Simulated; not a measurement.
Consider MgWSe2O (heterobilayer).

The cell holds 5 atoms: 1 W, 2 Se, 1 Mg and 1 O. Cell: a = 3.257 Å, b = 3.257 Å, c = 35.800 Å, α = 90.0°, β = 90.0°, γ = 120.0°. Regions: layer 1 (WSe2), 3 atoms (1 W and 2 Se); layer 2 (MgO-hc), 2 atoms (1 Mg and 1 O). Vacuum lies along c.

```xyz
5
Lattice="3.2572 0.0000 0.0000 -1.6286 2.8208 0.0000 0.0000 0.0000 35.8000" Properties=species:S:1:pos:R:3
W     0.0000    1.8806   16.4115
Se    1.6286    0.9403   18.0808
Se    1.6286    0.9403   14.7383
Mg    1.6286    0.9403   21.0349
O     0.0000    1.8806   21.0617
```

The structure was relaxed with PBEsol-D3(BJ). The runs that relaxed it are not among those shown. Spin-orbit coupling is left out unless a run names it. PAW set soft_2, made with PBE.

Gaps computed with an electronic-structure code without a self-energy: PBEsol 1.72 eV and HSE06 2.23 eV.

Q: Estimate the G0W0@PBEsol gap with 6×6×1 mesh, 485 empty bands, screening to 75 eV, default PAW files.

About 2.35 eV: on its mesh the run moves the gap from 1.72 eV by +0.63 eV. Among the scalar-relativistic levels given, HSE06 is nearest (−0.12 eV). Bands and cutoff are finite, so the gap is not at the basis limit. The miss can reach some tenths of an eV and take either sign; the mesh is an error of its own. The mesh in the plane is coarse for a sheet; gap and any exciton binding can still move on denser ones. The many-body steps are scalar-relativistic: spin-orbit coupling is not in them.

Wall times of the underlying runs (MgWSe2O, 5 atoms, k-mesh 6×6×1, cutoff 420 eV), all on 4 threads of Arm Neoverse V1, shared host:

| run | level | empty bands | screening cutoff | frequencies | wall time |
| --- | --- | --- | --- | --- | --- |
| SCF and bands | PBEsol | – | – | – | 7 s |
| G0W0 | PBEsol | 485 | 75 eV | contour deformation | 6.2 min |
| SCF and bands | HSE06 | – | – | – | 1.9 min |

[Paths, hosts, dates, memory and timing lines, banners, echoed tables and standing remarks are left out of the program output.]

[Logs are printed without paths, hosts, clocks, repeated set-up lines and the standing remarks that a program may print on its own settings, such as how far it seeks lower states.]

[Runs of the session that timed out or met a known fault of the program may be left out.]

[Cells called generated may have been cut or substituted from an entry of the Crystallography Open Database or the Materials Project.]

[Hosts, paths, dates, database ids (printed as entryN), source tags and the programs' standing remarks are cut or masked in the printed files.]
